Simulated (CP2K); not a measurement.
# Core excitations of pyrrolidine, part 2 of 2

Where do the core excitations of pyrrolidine lie (N K edge), and which settings decide that?

CP2K 2026.2; core excitations of pyrrolidine by linear-response TDDFT with core-valence separation.

So far. Step 4 (GW2X correction, N K edge): Against PBEh(45%) in aug-cc-pVDZ, the leading line moves by +5.12 eV, to 402.73 eV. Step 5 (Another functional, N K edge): Against PBEh(45%) in aug-cc-pVDZ, the leading line moves by -17.64 eV, to 379.97 eV; the strength of N4's goes from 0.0129 to 0.0016, so the two may not be the same state. The next line of N4 over the strength cut lies 2.87 eV higher, against 1.44.

## Step 6: Another basis, N K edge

Level of this step: core excitations by linear-response TDDFT with core-valence separation, all-electron GAPW, PBEh(45%) (CP2K).

Changed: basis from aug-cc-pVDZ to pc-1.

File run.inp:

```
&GLOBAL
  PROJECT mol
  RUN_TYPE ENERGY
  PRINT_LEVEL LOW
  PREFERRED_DIAG_LIBRARY SCALAPACK
&END GLOBAL
&FORCE_EVAL
  &DFT
    BASIS_SET_FILE_NAME EMSL_BASIS_SETS
    POTENTIAL_FILE_NAME POTENTIAL
    AUTO_BASIS RI_XAS MEDIUM
    CHARGE 0
    &MGRID
      CUTOFF 300
      REL_CUTOFF 50
      NGRIDS 5
    &END MGRID
    &QS
      METHOD GAPW
    &END QS
    &POISSON
      PERIODIC NONE
      PSOLVER WAVELET
    &END POISSON
    &SCF
      SCF_GUESS ATOMIC
      EPS_SCF 1.0E-07
      MAX_SCF 60
    &END SCF
    &XC
      &XC_FUNCTIONAL
        &HYB_GGA_XC_PBEH
          _BETA 0.45
        &END HYB_GGA_XC_PBEH
      &END XC_FUNCTIONAL
      &HF
        FRACTION 0.45
        &MEMORY
          MAX_MEMORY 6000
        &END MEMORY
      &END HF
    &END XC
    &XAS_TDP
      &DONOR_STATES
        DEFINE_EXCITED BY_INDEX
        ATOM_LIST 4
        STATE_TYPES 1s
        N_SEARCH 5
        LOCALIZE
      &END DONOR_STATES
      TAMM_DANCOFF T
      N_EXCITED 30
      GRID N 150 200
      &KERNEL
        RI_REGION 3
        &XC_FUNCTIONAL
          &HYB_GGA_XC_PBEH
            _BETA 0.45
          &END HYB_GGA_XC_PBEH
        &END XC_FUNCTIONAL
        &EXACT_EXCHANGE
          FRACTION 0.45
        &END EXACT_EXCHANGE
      &END KERNEL
    &END XAS_TDP
    &LOCALIZE
    &END LOCALIZE
  &END DFT
  &SUBSYS
    &CELL
      ABC 12 12 12
      PERIODIC NONE
    &END CELL
    &TOPOLOGY
      &CENTER_COORDINATES
      &END CENTER_COORDINATES
    &END TOPOLOGY
    &COORD
      C    -0.223925   -1.159881    0.128524
      C     1.122523   -0.385573    0.078585
      C     0.704647    1.109069    0.038064
      N    -0.686149    1.159177   -0.451230
      C    -1.308499   -0.049652    0.119225
      H    -0.332030   -1.812694   -0.748155
      H    -0.303175   -1.800671    1.016828
      H     1.692795   -0.652113   -0.821587
      H     1.763459   -0.607275    0.942161
      H     0.723796    1.535418    1.053929
      H     1.355497    1.730393   -0.590323
      H    -0.676797    1.071579   -1.470953
      H    -2.210071   -0.320725   -0.444725
      H    -1.622071    0.182950    1.149656
    &END COORD
    &KIND C
      BASIS_SET pc-1
      POTENTIAL ALL
    &END KIND
    &KIND N
      BASIS_SET pc-1
      POTENTIAL ALL
    &END KIND
    &KIND H
      BASIS_SET pc-1
      POTENTIAL ALL
    &END KIND
  &END SUBSYS
&END FORCE_EVAL
```

Launch:

```
OMP_NUM_THREADS=2 cp2k.psmp -i run.inp -o run.out
```

Numbers of over 12 decimals in the logs are rounded to 6 here.

What it wrote:

```text
 [... SCF ...]
 Total energy:                                              -212.311625
 [...]
  # Start of calculations for donor state of type 1s for atom   4 of kind N
    The following localized MO(s) have been associated with the donor state(s)
    based on the overlap with the components of a minimal STO basis:
                                             Spin   MO index     overlap(sum)
                                                1          1          0.99858
    The next best overlap for spin 1 is 0.00000 for MO with index    1
    Mulliken population analysis retricted to the associated MO(s) yields:
                                                  Spin  MO index     charge
                                                     1         1      0.999
    Calculations done:
    First singlet XAS excitation energy (eV):                397.607513
  !===========================================================================!
  !     End of TDDFPT driven X-rays absorption spectroscopy calculations      !
  !===========================================================================!
 ENERGY| Total FORCE_EVAL ( QS ) energy [hartree]           -212.311625
```

Run time: 32 s. Hardware: 2 threads of Arm Neoverse V1, shared host; peak memory 1.1 GiB.

Against PBEh(45%) in aug-cc-pVDZ, the leading lines stay where they were; the strength of N4's goes from 0.0129 to 0.0199. The next line of N4 over the strength cut lies 1.80 eV higher, against 1.44.

```csv
atom,energy (eV),states,"strength, one atom"
N4 (bonded to 2 C and H),397.61,1,0.0199
,399.41,1,0.0031
,399.60,1,0.0463
,400.02,1,0.0020
```

## Step 7: Full TDDFT, N K edge

Changed: the Tamm–Dancoff approximation dropped. The orbitals of the earlier run with this functional and basis are copied in, so most of the SCF is skipped.

File run.inp:

```
&GLOBAL
  PROJECT mol
  RUN_TYPE ENERGY
  PRINT_LEVEL LOW
  PREFERRED_DIAG_LIBRARY SCALAPACK
&END GLOBAL
&FORCE_EVAL
  &DFT
    BASIS_SET_FILE_NAME EMSL_BASIS_SETS
    POTENTIAL_FILE_NAME POTENTIAL
    AUTO_BASIS RI_XAS MEDIUM
    CHARGE 0
    &MGRID
      CUTOFF 300
      REL_CUTOFF 50
      NGRIDS 5
    &END MGRID
    &QS
      METHOD GAPW
    &END QS
    &POISSON
      PERIODIC NONE
      PSOLVER WAVELET
    &END POISSON
    &SCF
      SCF_GUESS RESTART
      EPS_SCF 1.0E-07
      MAX_SCF 60
    &END SCF
    &XC
      &XC_FUNCTIONAL
        &HYB_GGA_XC_PBEH
          _BETA 0.45
        &END HYB_GGA_XC_PBEH
      &END XC_FUNCTIONAL
      &HF
        FRACTION 0.45
        &MEMORY
          MAX_MEMORY 6000
        &END MEMORY
      &END HF
    &END XC
    &XAS_TDP
      &DONOR_STATES
        DEFINE_EXCITED BY_INDEX
        ATOM_LIST 4
        STATE_TYPES 1s
        N_SEARCH 5
        LOCALIZE
      &END DONOR_STATES
      TAMM_DANCOFF F
      N_EXCITED 30
      GRID N 150 200
      &KERNEL
        RI_REGION 3
        &XC_FUNCTIONAL
          &HYB_GGA_XC_PBEH
            _BETA 0.45
          &END HYB_GGA_XC_PBEH
        &END XC_FUNCTIONAL
        &EXACT_EXCHANGE
          FRACTION 0.45
        &END EXACT_EXCHANGE
      &END KERNEL
    &END XAS_TDP
    &LOCALIZE
    &END LOCALIZE
  &END DFT
  &SUBSYS
    &CELL
      ABC 12 12 12
      PERIODIC NONE
    &END CELL
    &TOPOLOGY
      &CENTER_COORDINATES
      &END CENTER_COORDINATES
    &END TOPOLOGY
    &COORD
      C    -0.223925   -1.159881    0.128524
      C     1.122523   -0.385573    0.078585
      C     0.704647    1.109069    0.038064
      N    -0.686149    1.159177   -0.451230
      C    -1.308499   -0.049652    0.119225
      H    -0.332030   -1.812694   -0.748155
      H    -0.303175   -1.800671    1.016828
      H     1.692795   -0.652113   -0.821587
      H     1.763459   -0.607275    0.942161
      H     0.723796    1.535418    1.053929
      H     1.355497    1.730393   -0.590323
      H    -0.676797    1.071579   -1.470953
      H    -2.210071   -0.320725   -0.444725
      H    -1.622071    0.182950    1.149656
    &END COORD
    &KIND C
      BASIS_SET aug-cc-pVDZ
      POTENTIAL ALL
    &END KIND
    &KIND N
      BASIS_SET aug-cc-pVDZ
      POTENTIAL ALL
    &END KIND
    &KIND H
      BASIS_SET aug-cc-pVDZ
      POTENTIAL ALL
    &END KIND
  &END SUBSYS
&END FORCE_EVAL
```

What it wrote:

```text
 [... SCF ...]
 Total energy:                                              -212.387141
 [...]
  # Start of calculations for donor state of type 1s for atom   4 of kind N
    The following localized MO(s) have been associated with the donor state(s)
    based on the overlap with the components of a minimal STO basis:
                                             Spin   MO index     overlap(sum)
                                                1          1          0.99496
    The next best overlap for spin 1 is 0.00000 for MO with index    1
    Mulliken population analysis retricted to the associated MO(s) yields:
                                                  Spin  MO index     charge
                                                     1         1      0.995
    Calculations done:
    First singlet XAS excitation energy (eV):                397.613699
  !===========================================================================!
  !     End of TDDFPT driven X-rays absorption spectroscopy calculations      !
  !===========================================================================!
 ENERGY| Total FORCE_EVAL ( QS ) energy [hartree]           -212.387141
```

Elapsed: 24 s, on 2 threads; peak memory 1.9 GiB.

Against PBEh(45%) in aug-cc-pVDZ, the leading lines stay where they were.

## Step 8: The N K edge level by level

```csv
level,exact exchange (%),N4 (eV)
PBE,0,379.97
PBEh(45%),45,397.61
PBEh(45%) + GW2X,45,402.73
```

Leading lines.

## Step 9: Outcome

```yaml
n_1s_ionisation_energy_pbeh_45_gw2x: N4 405.06 eV
n_k_edge_leading_lines_pbeh_45_gw2x: N4 402.73 eV
```

**Reading.** At the N K edge the leading line of N4 moves from 380.0 eV (PBE) to 397.6 eV (PBEh(45%)); with GW2X it lies at 402.7 eV (PBEh(45%)). Lines are vertical, at one geometry, with no vibrational structure. GW2X ionisation energies and lines can be off by 1 to 2 eV either way, and a good line position may hide errors that cancel. These values hold no scalar relativity, about 0.2 eV for N 1s. Rydberg lines, and the discretised continuum above threshold, depend on the basis and the box.

[Banner, clock and machine lines of the logs are left out without a mark of their own.]

[Logs are printed without paths, hosts, clocks, repeated set-up lines and the standing remarks that a program may print on its own settings, such as how far it seeks lower states.]

[Hosts, paths, dates, database ids (printed as entryN), source tags and the programs' standing remarks are cut or masked in the printed files.]
